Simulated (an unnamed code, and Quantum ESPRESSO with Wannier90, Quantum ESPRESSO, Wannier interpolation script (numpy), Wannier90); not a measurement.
## 1T WSTe monolayer in the unnamed code and in Quantum ESPRESSO with Wannier90

The same cell of 1T WSTe monolayer goes through two programs. Which numbers are robust?

Main program and level: unnamed code, and Quantum ESPRESSO with Wannier90; PBE, plane waves, spinors with spin–orbit coupling; Wannier interpolation.

### Step 1. The structure

The cell holds 3 atoms: 1 W, 1 S and 1 Te. Its edges and angles: a = 3.890 Å, b = 3.890 Å, c = 16.240 Å, α = 90.0°, β = 90.0°, γ = 120.0°. own sheet built from covalent radii, 13 A of vacuum; start for a relaxation. Vacuum lies along c.

 

### Step 2. Coarse relaxation

The built sheet is only a guess, so atoms and in-plane cell are relaxed first, cheaply: no spin–orbit coupling and a coarse mesh. The height of the cell is held.

File input.yaml:

```yaml
crystal:
  lattice:
    - [3.88962, 0.0, 0.0]
    - [-1.94481, 3.36851, 0.0]
    - [0.0, 0.0, 16.24]
  atoms:
    - { symbol: W, position: [0.0, 0.0, 0.51138239] }
    - { symbol: S, position: [0.33333333, 0.66666667, 0.59407711] }
    - { symbol: Te, position: [0.66666667, 0.33333333, 0.39454051] }
kpoints:
  mp_grid: { grid: [5, 5, 1] }
scf:
  occupations: { method: fermi_dirac, width: 0.05 }
  max_iter: 100
hamiltonian:
  xc: pbe
relax:
  adjacent_minimum: "off"
  f_tol: 0.05
  max_steps: 40
  cell: { fix: [c, alpha, beta] }
```

Run with:

```
$ dft run input.yaml --threads 4 --pin off --max-ram 10240MiB --backend cpu --events-out ev --progress --plain --runs-dir out
```

Numbers of over 12 decimals in the logs are rounded to 6 here.

The log of the run:

```text
Engine: dft, aarch64-unknown-linux-gnu
Pseudopotentials: kind: paw
Pseudopotential: W, paw, valence charge 14, recommended cutoff 420 eV (normal), W.paw
Pseudopotential: S, paw, valence charge 6, recommended cutoff 420 eV (normal), S.paw
Pseudopotential: Te, paw, valence charge 16, recommended cutoff 420 eV (normal), Te.paw
Functional definition: PBE
  parameter kappa = 0.804
[...]
F+E_penalty+E_count = -18267.47382090 eV   max|allowed force component| = 2.559e-2 eV/Å   (the final SCF, on the basis selected at the relaxed cell)
  cell:  # Å, volume = 156.9499 Å³
    - [3.340583, 0, 0]
    - [-1.670291, 2.893029, 0]
    - [0, 0, 16.24]
  atoms:
    - { symbol: W, position: [0, 0, 0.511385] }
    - { symbol: S, position: [0.333333, 0.666667, 0.600734] }
    - { symbol: Te, position: [0.666667, 0.333333, 0.387881] }
[key lines of the parts left out:]
SCF converged after 9 iterations
Free energy (F): -18267.473821 eV
Fermi energy:    2.588236 eV
P = ⅓ Tr σ = -0.0240 GPa (-0.240 kbar)
```

The job ended after 4.6 s (4 threads of Arm Neoverse V2, shared host; peak memory 0.47 GiB).

Step by step:

```csv
step,energy less that of the first step (eV),largest force component (eV/Å),pressure (GPa),volume (Å³)
1,0.0000,1.8191,-5.93,212.78
2,-0.7017,0.9272,-1.08,198.05
3,-1.0974,0.6239,-0.60,178.54
4,-1.3337,0.3214,-0.30,160.02
5,-1.3313,0.2660,0.25,152.86
6,-1.3435,0.0260,-0.02,156.95
7*,-1.3415,0.0256,-0.02,156.95
```

Relaxation steps marked * repeat the geometry before them on a plane-wave basis chosen anew for their cell, so energy and pressure can jump there. Relaxation step 5 was tried and not accepted.

Forces are held to the 6 operations that the run works with; a distortion that breaks them can't arise in this run.

```csv
cell as run,before,after,change
a (Å),3.890,3.341,-14.1 %
b (Å),3.890,3.341,-14.1 %
```

The atoms that moved most (Å, along periodic axes as changes of fractional coordinates times the final cell, across vacuum about the mean position):

```csv
atom,dx,dy,dz,length
Te3,0.000,0.000,-0.108,0.108
S2,0.000,0.000,0.108,0.108
```

The relaxed structure:

```xyz
3
Lattice="3.3406 0.0000 0.0000 -1.6703 2.8930 0.0000 0.0000 0.0000 16.2400" Properties=species:S:1:pos:R:3
W     0.0000    0.0000    8.3049
S     0.0000    1.9287    9.7559
Te    1.6703    0.9643    6.2992
```

### Step 3. Relaxation

A finer mesh and a tighter force limit finish the relaxation; a new start also renews the basis for the changed cell.

File input.yaml:

```yaml
crystal:
  lattice:
    - [3.3405826975, 0.0, 0.0]
    - [-1.6702913488, 2.8930294795, 0.0]
    - [0.0, 0.0, 16.24]
  atoms:
    - { symbol: W, position: [0.0, 0.0, 0.5113854429] }
    - { symbol: S, position: [0.3333333333, 0.6666666667, 0.6007338933] }
    - { symbol: Te, position: [0.6666666667, 0.3333333333, 0.3878806738] }
kpoints:
  mp_grid: { grid: [8, 8, 1] }
scf:
  occupations: { method: fermi_dirac, width: 0.05 }
  max_iter: 100
hamiltonian:
  xc: pbe
relax:
  adjacent_minimum: "off"
  f_tol: 0.01
  max_steps: 60
  cell: { fix: [c, alpha, beta] }
```

The log of the run:

```text
[...]
Crystal: 3 atoms, lattice volume = 156.950 Å³
Basis set: ecut = 420 eV, 3103 PW (Γ), exchange–correlation on 48×48×240 points (8 copies of the dense FFT grid, shifted against one another)
Bands: 22, of which v1, the nominal top of the filled ones, is band 18 counted from 1 (17 counted from 0)
Symmetry: 6 space group operations
[...]
k-points: 10 of 64 (time reversal used)
[...]
0.000000       0.000000       0.004994
  P = ⅓ Tr σ = 0.0045 GPa (0.045 kbar)
--- Relaxed structure (3 steps of the walk, 3 accepted, 1 SCFs on fresh bases) ---
[...]
cell:  # Å, volume = 156.4155 Å³
    - [3.334891, 2.8818465103747096e-11, 0]
    - [-1.667445, 2.888100, 0]
    - [0, 0, 16.24]
  atoms:
    - { symbol: W, position: [0, 0, 0.511142] }
    - { symbol: S, position: [0.333333, 0.666667, 0.601276] }
    - { symbol: Te, position: [0.666667, 0.333333, 0.387583] }
[key lines of the parts left out:]
SCF converged after 6 iterations
Free energy (F): -18267.423562 eV
Fermi energy:    2.642914 eV
```

Elapsed: 2.9 s, on 4 threads; peak memory 0.43 GiB; 10 s of CPU time.

The steps of the relaxation:

```csv
step,energy less that of the first step (eV),largest force component (eV/Å),pressure (GPa),volume (Å³)
1,0.0000,0.1216,0.07,156.95
2,-0.0008,0.0183,-0.01,156.29
3,-0.0008,0.0048,0.00,156.42
4*,-0.0007,0.0048,0.00,156.42
```

Relaxation steps marked * repeat the geometry before them on a plane-wave basis chosen anew for their cell, so energy and pressure can jump there.

The run keeps the 6 symmetry operations that it works with, so distortions that break them were not tested.

```csv
cell as run,before,after,change
a (Å),3.341,3.335,-0.2 %
b (Å),3.341,3.335,-0.2 %
```

The relaxed structure:

```
W S Te
1.0
     3.33489    0.00000    0.00000
    -1.66745    2.88810    0.00000
     0.00000    0.00000   16.24000
W S Te
1 1 1
Direct
  0.00000 0.00000 0.51114
  0.33333 0.66667 0.60128
  0.66667 0.33333 0.38758
```

The relaxations use PAW potentials, the runs below norm-conserving ones.

### Step 4. The state with spin–orbit coupling, the unnamed code

Without spin–orbit coupling the spin Hall conductivity of a non-magnetic crystal vanishes, so the run uses two-component states. It also sets the energy scale for the windows of the Wannier step. A path through the zone is solved too, as a test for the model.

File input.yaml:

```yaml
crystal:
  lattice:
    - [3.3348905978, 0.0, 0.0]
    - [-1.6674452989, 2.8880999766, 0.0]
    - [0.0, 0.0, 16.24]
  atoms:
    - { symbol: W, position: [0.0, 0.0, 0.5111417443] }
    - { symbol: S, position: [0.3333333333, 0.6666666667, 0.601275735] }
    - { symbol: Te, position: [0.6666666667, 0.3333333333, 0.3875825307] }
kpoints:
  mp_grid: { grid: [7, 7, 1] }
  band_path:
    path:
      - [0.0, 0.0, 0.0]
      - [0.5, 0.0, 0.0]
      - [0.3333333333, 0.3333333333, 0.0]
      - [0.0, 0.0, 0.0]
    npoints: 15
scf:
  occupations: { method: fermi_dirac, width: 0.05 }
  n_extra_bands: 12
  max_iter: 120
hamiltonian:
  xc: pbe
  pseudopotentials: { kind: nc_fr }
magnetization:
  noncollinear: true
  spin_orbit: true
basis:
  ecutwfc: 870.0
output:
  write_bands: true
  eigenvalues: true
checkpoint:
  write: ck
```

The log of the run:

```text
Warning: basis.ecutwfc = 870 eV is below the records' recommended 1088.45545 eV, and the density's cutoff is lower with it unless basis.ecutrho_ratio is high enough to keep the records' density cutoff: compare with a run at a higher cutoff
[...]
k-point 0: bands = [... 32 lower, 2.1249, 2.1249, 2.3723, 2.3723, 3.4757, 3.4757, 3.9167, 3.9167, ... 8 higher]
  k-point 1: bands = [... 32 lower, 1.6366, 1.8036, 2.0547, 2.0883, 3.3816, 3.4623, 4.0407, 4.1479, ... 8 higher]
  k-point 2: bands = [... 32 lower, 1.2778, 1.3809, 1.5808, 1.6298, 3.1581, 3.3516, 4.0587, 4.0957, ... 8 higher]
  k-point 7: bands = [... 32 lower, -0.6168, -0.6074, 2.5127, 2.5961, 2.9511, 3.0838, 4.0863, 4.2615, ... 8 higher]
[key lines of the parts left out:]
SCF converged after 8 iterations
Magnetization: |M| = 0.0000 μB,  M = (+0.0000, +0.0000, +0.0000) μB
Free energy (F): -5218.751144 eV
Fermi energy:    2.752487 eV
```

It took 40 s on 4 threads; peak memory 1.8 GiB; 2.6 min of CPU time.

This step gave:

```yaml
fermi_energy: 2.752 eV
gap_the_smaller_of_mesh_and_path: 0.178 eV
```

The run, held to time reversal, converged; its Fermi energy lies at 2.75 eV on this program's zero.

The cutoff lies under the one recommended for these potentials, to save time; total energies need not be converged at it.

### Step 5. Topological invariants

The run restarts from the converged density, follows the filled states over planes of the zone, and reads parities where the symmetry of the state allows it.

input.yaml, the sections that differ from step 4:

```yaml
kpoints:
  mp_grid: { grid: [7, 7, 1] }
checkpoint:
  read: ck
output:
  topological_invariants: true
# crystal, scf, hamiltonian, magnetization, basis: as in step 4
```

The log of the run:

```text
[...]
Crystal: 3 atoms, lattice volume = 156.416 Å³
Basis set: ecut = 870 eV, 9007 PW (Γ)
Bands: 48, of which v1, the nominal top of the filled ones, is band 36 counted from 1 (35 counted from 0)
Symmetry: 6 space group operations + 6 with time reversal
[...]
k-points: 8 of 49 (time reversal used)
[...]
--- Topological invariants of the lowest 36 bands, as many as the electrons (of this functional, at the state reached) ---
  two sampled axes: the sheet's index is ν = 0
  bands 36 and 37 are separated throughout the plane, as estimated from the states at the SCF's k-points
  smallest direct gap kept (no minimum is searched for): 0.3536 eV, known to 6.8e-4 eV, at k = (0.2679, 0.4643, 0.0000) in reciprocal vectors
  plane       ν
  k3 = 0      0
[key lines of the parts left out:]
Converged-ψ floor refinement (derivative, response, wavefunction or occupation consumer): ⟨swp⟩=8.6  Hψ=3259  notcnv=0
SCF converged after 3 iterations
Magnetization: |M| = 0.0000 μB,  M = (+0.0000, +0.0000, +0.0000) μB
Free energy (F): -5218.751144 eV
Fermi energy:    2.752433 eV
```

Wall time 37 s (4 threads); peak memory 1.7 GiB.

Planes of the zone:

```csv
normal,place,result
b3,centre,ν = 0
```

The Z₂ index is 0: no edge states are protected by time reversal.

### Step 6. Overlaps and projections

The dense sums are done on a tight-binding model made from this coarse mesh. The frozen window covers the Fermi energy, where the model has to be best; the outer window reaches high to give the trial orbitals states to project on.

Trial orbitals: W 6s, W 5d, S 3s, S 3p, Te 5s and Te 5p (28 spinor functions). The windows are counted from 2.77 eV, midway between the highest filled and the lowest empty state of the run before: outer to 10.3 eV above it, frozen to 3.1 eV.

input.yaml, as its differences from that of step 5:

```diff
@@ -25,3 +25,14 @@
   read: ck
+  post_process_only: true
 output:
-  topological_invariants: true
+  wannier:
+    kmesh: [5, 5, 1]
+    projections:
+      - { species: W, l: s, shell: 6 }
+      - { species: W, l: d, shell: 5 }
+      - { species: S, l: s, shell: 3 }
+      - { species: S, l: p, shell: 3 }
+      - { species: Te, l: s, shell: 5 }
+      - { species: Te, l: p, shell: 5 }
+    seedname: w
+    disentanglement: { window: [-12.13, 13.04], frozen_window: [-12.13, 5.87] }
```

The log of the run:

```text
[...]
Crystal: 3 atoms, lattice volume = 156.416 Å³
Basis set: ecut = 870 eV, 9007 PW (Γ)
Bands: 48, of which v1, the nominal top of the filled ones, is band 36 counted from 1 (35 counted from 0)
Symmetry: 6 space group operations + 6 with time reversal
[...]
k-points: 8 of 49 (time reversal used)
Projection manifold: j_resolved (fully-relativistic pseudo-atomic orbitals)
[...]
--- Band table (eV; the first three rows and the last of 8) ---
  k-point 0: bands = [... 32 lower, 2.1249, 2.1249, 2.3723, 2.3723, 3.4757, 3.4757, 3.9167, 3.9167, ... 8 higher]
  k-point 1: bands = [... 32 lower, 1.6366, 1.8036, 2.0547, 2.0883, 3.3816, 3.4623, 4.0407, 4.1479, ... 8 higher]
  k-point 2: bands = [... 32 lower, 1.2778, 1.3809, 1.5808, 1.6298, 3.1581, 3.3516, 4.0587, 4.0957, ... 8 higher]
  k-point 7: bands = [... 32 lower, -0.6168, -0.6074, 2.5127, 2.5961, 2.9511, 3.0838, 4.0863, 4.2615, ... 8 higher]
[key lines of the parts left out:]
Magnetization: |M| = 0.0000 μB,  M = (+0.0000, +0.0000, +0.0000) μB
Free energy (F): -5218.751144 eV
Fermi energy:    2.752487 eV
```

The job ended after 40 s (4 threads; peak memory 1.5 GiB; 2.6 min of CPU time).

The run wrote the overlaps, projections and energies for the next step.

### Step 7. Berry-phase sums

The spin Berry curvature peaks sharply where spin–orbit coupling splits states near the Fermi energy, so the sum is repeated on finer meshes, and a temperature smooths the occupation step.

A script picks the subspace from the projections, lowers the spread by a short descent, and takes spin and orbital operators from the orthonormalised projections. Pairs of states closer than 0.02 eV are damped in the spin and orbital sums (the key broadening serves the optics alone). Meshes are rounded to multiples of the Wannier mesh, and the results are averaged over the point group, which imposes its zeros and equalities. The tops of the windows are set anew from the energies on the Wannier mesh. The cell holds 16.2 Å along the normal, vacuum included. Logs give S/cm of that cell; tables and results give the sheet's conductance, and components with a current or field along the normal have no meaning.

File berry.in:

```
seed = w
model = projections
fermi_energy = 2.77849
temperature = 300
threads = 4
meshes = 55 55 1  120 120 1  180 180 1
reduce_mesh = true
outer_window = -12.13 12.96
frozen_window = -12.13 5.87
subspace_iterations = 15
spread_steps = 150
start = atomic
broadening = 0.2
plane = -0.5 -0.5 -0.0  1 0 0  0 1 0
plane_points = 61
bands_file = bands.tsv
path = 0 0 0  0.5 -0 -0  0.33333333 0.33333333 -0  0 0 0
check_window = 1.59
```

Run with:

```
$ python berry.py berry.in
```

The log of the run:

```text
Wannier interpolation of Berry-phase quantities

 bands 66, functions 28, k-points 25 (5 5 1), neighbours 8
 states in the outer window: 44 to 47; frozen: 23 to 24
 subspace: Omega_I = 41.5120 A^2 after 15 iterations; least singular value of the projections 2.89e-01; spread descent 150 steps; share on the trial orbitals 0.9721
 total spread 50.8526 A^2
   n      centre (A)                     spread (A^2)
   1   -0.0046   -0.0030    7.4742     3.4515
   2    0.0047   -0.0030    7.4742     3.4518
   3    0.0001   -0.2051    8.2741     1.9301
   4   -0.0001   -0.2051    8.2741     1.9302
   5    0.0025   -0.0311    8.1939     1.8450
   6   -0.0027   -0.0311    8.1939     1.8451
[...]
sums are averaged over 12 operations of the point group (6 with time reversal)

 bands on the path within 1.59 eV of the Fermi level: miss against the run's own, r.m.s. 30.9 meV, largest 115 meV (621 levels)
 model ready after 3 s

 anomalous Hall conductivity at the Fermi level (S/cm)
   mesh            T = 0: yz          zx          xy    |  T: yz          zx          xy       seconds   points summed
   55   55    1          0.0         0.0         0.0  |         0.0         0.0         0.0       1.0      3025
  120  120    1          0.0         0.0         0.0  |         0.0         0.0         0.0       0.6      1525
  180  180    1          0.0         0.0         0.0  |         0.0         0.0         0.0       1.1      3175
 mesh 55 55 1: spin Hall z:xy x:yz y:zx       5.8      -2.3      -0.7; orbital     462.5     156.2     522.6; Nernst   0.000   0.000   0.000
 mesh 120 120 1: spin Hall z:xy x:yz y:zx       9.7      -2.5      -1.4; orbital     430.1     157.0     540.8; Nernst   0.000   0.000   0.000
 mesh 180 180 1: spin Hall z:xy x:yz y:zx       9.7      -2.5      -1.4; orbital     430.1     157.0     540.8; Nernst   0.000   0.000   0.000
 largest part removed by the averaging on the shifted mesh 55 55 1 (noise of model and mesh): ahc 0, shc 1, ohc 15

 at the Fermi level, T = 300 K: states below 18.001, density of states 0.073 /eV a cell
[...]
plasma energies xx yy zz (eV):    0.178    0.178    0.000
[...]
spin Hall conductivity ((hbar/e) S/cm); rows current, columns field
   x        13.7        0.0        0.0
             0.0      -13.7       -2.5
             0.0        1.4        0.0
   y         0.0      -13.7        2.5
           -13.7        0.0        0.0
            -1.4        0.0        0.0
   z         0.0        9.7        0.0
            -9.7        0.0        0.0
             0.0        0.0        0.0
 orbital (atom-centred) Hall conductivity ((hbar/e) S/cm); rows current, columns field
   x       -14.1        0.0        0.0
             0.0       14.1      157.0
             0.0     -540.8        0.0
   y         0.0       14.1     -157.0
            14.1        0.0        0.0
           540.8        0.0        0.0
   z         0.0      430.1        0.0
          -430.1        0.0        0.0
             0.0        0.0        0.0
 Berry curvature dipole D_ab:   0.0000   0.0003   0.0000  -0.0003   0.0000   0.0000   0.0000   0.0000   0.0000

[...]
curvature map on 61 x 61 points: largest |Omega| x y z (A^2)        7.5        7.6      134.1

 done after 7 s
```

It took 7.6 s on 4 threads; peak memory 0.14 GiB; 15 s of CPU time.

The model follows the run's bands within 1.59 eV of the Fermi energy to 31 meV r.m.s. and 115 meV at worst, inside the 50 and 400 meV that were set as limits.

On the meshes from coarse to fine the spin Hall component z:xy at 300 K reads 0.024, 0.041 and 0.041 (hbar/e) e²/h. The value is small.

T = 300 K, mesh [180, 180, 1]. Table of spin Hall conductivity, z:xy by shift of the Fermi energy, zero at the neutral filling:

```csv
shift of the Fermi energy (eV),"spin Hall conductivity, z:xy ((hbar/e) e²/h)"
-1.50,-1.57
-1.40,-1.82
-1.35,-1.98
-1.25,-2.42
-1.20,-2.5
-1.10,-1.71
-1.00,-1.47
-0.95,-1.50
-0.85,-1.41
-0.75,-1.27
-0.70,-1.04
-0.60,-0.612
-0.55,-0.55
-0.45,-0.421
-0.35,-0.377
-0.30,-0.334
-0.20,-0.04
-0.10,0.174
-0.05,0.078
0.00,0.041
0.05,0.012
0.10,-0.07
0.20,-0.237
0.30,-0.196
0.35,-0.171
0.45,-0.251
0.55,0.12
0.60,0.406
0.70,1.13
0.75,1.48
0.85,1.49
0.95,0.927
1.00,1.04
1.10,1.06
1.20,1.04
1.25,0.84
1.35,0.167
1.40,0.148
1.50,0.283
```

### Step 8. Self-consistent run, Quantum ESPRESSO

The second program starts from the same cell.

File scf.in:

```
&control
  calculation = 'scf', prefix = 'w', outdir = './tmp', pseudo_dir = './pseudo'
/
&system
  ibrav = 0, nat = 3, ntyp = 3
  ecutwfc = 68
  occupations = 'smearing', smearing = 'fd', degauss = 0.003675
  nbnd = 49
  noncolin = .true., lspinorb = .true.
/
&electrons
  conv_thr = 1e-09, mixing_beta = 0.4, mixing_mode = 'plain', electron_maxstep = 100
/
CELL_PARAMETERS angstrom
 3.33489060 0.00000000 0.00000000
 -1.66744530 2.88809998 -0.00000000
 0.00000000 -0.00000000 16.24000000
ATOMIC_SPECIES
 W 1.0 W.upf
 S 1.0 S.upf
 Te 1.0 Te.upf
ATOMIC_POSITIONS crystal
 W 0.00000000 -0.00000000 0.51114174
 S 0.33333333 0.66666667 0.60127573
 Te 0.66666667 0.33333333 0.38758253
K_POINTS automatic
 7 7 1 0 0 0
```

Run with:

```
$ OMP_NUM_THREADS=1 mpirun -n 4 pw.x -nk 4 -in scf.in > scf.out
```

The log of the run:

```text
[excerpt: banner, timings and solver notes left out]
Program PWSCF v.7.5 starts
     bravais-lattice index     =            0
     lattice parameter (alat)  =       6.3020  a.u.
     unit-cell volume          =    1055.5442 (a.u.)^3
     number of atoms/cell      =            3
     number of atomic types    =            3
     number of electrons       =        36.00
     number of Kohn-Sham states=           49
[...]
Called by electrons:
     Called by c_bands:
     Called by *egterg:
     Called by h_psi:
     General routines
     Parallel routines
=------------------------------------------------------------------------------=
   JOB DONE.
=------------------------------------------------------------------------------=
=------------------------------------------------------------------------------=
   JOB DONE.
=------------------------------------------------------------------------------=
[key lines of the parts left out:]
!    total energy              =    -383.72990654 Ry
the Fermi energy is     2.7540 ev
convergence has been achieved in  11 iterations
```

Numbers from this step:

```yaml
fermi_energy: 2.754 eV
```

The run, held to time reversal, converged; its Fermi energy lies at 2.75 eV on this program's zero.

[end of part 1 of 2]

[Logs and program files are shortened in this print: banners, set-up blocks, solver, clock and traceback lines can be left out without a mark of their own.]

[Logs are printed without paths, hosts, clocks, repeated set-up lines and the standing remarks that a program may print on its own settings, such as how far it seeks lower states.]

[Hosts, paths, dates, database ids (printed as entryN), source tags and the programs' standing remarks are cut or masked in the printed files.]

[Where a cell is said to come from a database of computed structures, the database is the Materials Project.]

[Lattice constants of own cells that a recipe calls measured were typed without a cited source.]
